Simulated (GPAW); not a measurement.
```json
{"subject": "Ballistic transport through ethene-1,2-dithiol between two Ir chains, cheap and dear", "lattice_ang": [[9.49, 0.0, 0.0], [0.0, 9.0, 0.0], [0.0, 0.0, 38.2583]], "atoms": [["Ir", 0.5, 0.5, 0.0301], ["Ir", 0.5, 0.5, 0.0902], ["Ir", 0.5, 0.5, 0.1503], ["Ir", 0.5, 0.5, 0.2104], ["Ir", 0.5, 0.5, 0.2705], ["Ir", 0.5, 0.5, 0.3306], ["Ir", 0.5, 0.5, 0.3908], ["S", 0.4031, 0.5, 0.4487], ["H", 0.6575, 0.5, 0.49], ["C", 0.4349, 0.5, 0.4933], ["C", 0.5651, 0.5, 0.5067], ["H", 0.3425, 0.5, 0.51], ["S", 0.5969, 0.5, 0.5513], ["Ir", 0.5, 0.5, 0.6092], ["Ir", 0.5, 0.5, 0.6694], ["Ir", 0.5, 0.5, 0.7295], ["Ir", 0.5, 0.5, 0.7896], ["Ir", 0.5, 0.5, 0.8497], ["Ir", 0.5, 0.5, 0.9098], ["Ir", 0.5, 0.5, 0.9699]], "method": "GPAW LCAO, PAW setups; Landauer transmission from Green's functions with principal layers (ASE), zero bias (and 1 further level or step)", "program": "GPAW 26.7.0", "settings_of_one_run": "DZP basis, PBE, grid spacing 0.2 Å, smearing width 0.1 eV, energies (-2, 2, 0.05) eV, broadening 0.0001 eV, 1×1×2 SCF mesh, 10 k-points along the leads, period 11.5 Å, temperature 200 K, bias (0.1, 0.2, 0.5, 1, 1.5, 2) V", "cost": "6 runs, 13 min in all on 1 thread of Arm Neoverse V2, shared host (the runs of this entry)", "notes": "The geometry was built from estimated bond lengths and not relaxed, so the numbers describe this model structure. The run had no spin polarisation, so a magnetic state, which chains and small molecules with open shells often have, wasn’t tested. Spin-orbit coupling is left out, which matters for the heavy atoms here. Semilocal functionals put molecular levels too near the Fermi level, so such conductances usually come out too high, and chain electrodes have a sharper density of states than real ones. The currents use the zero-bias T(E) throughout, which holds only while the bias is small against the distance to the nearest feature.", "results": {"conductance": "1.10 G₀", "transmission_at_the_fermi_level_mean_of_the_spins": "1.09"}}
```

[Logs are printed without paths, hosts, clocks, repeated set-up lines and the standing remarks that a program may print on its own settings, such as how far it seeks lower states.]

[Hosts, paths, dates, database ids (printed as entryN), source tags and the programs' standing remarks are cut or masked in the printed files.]
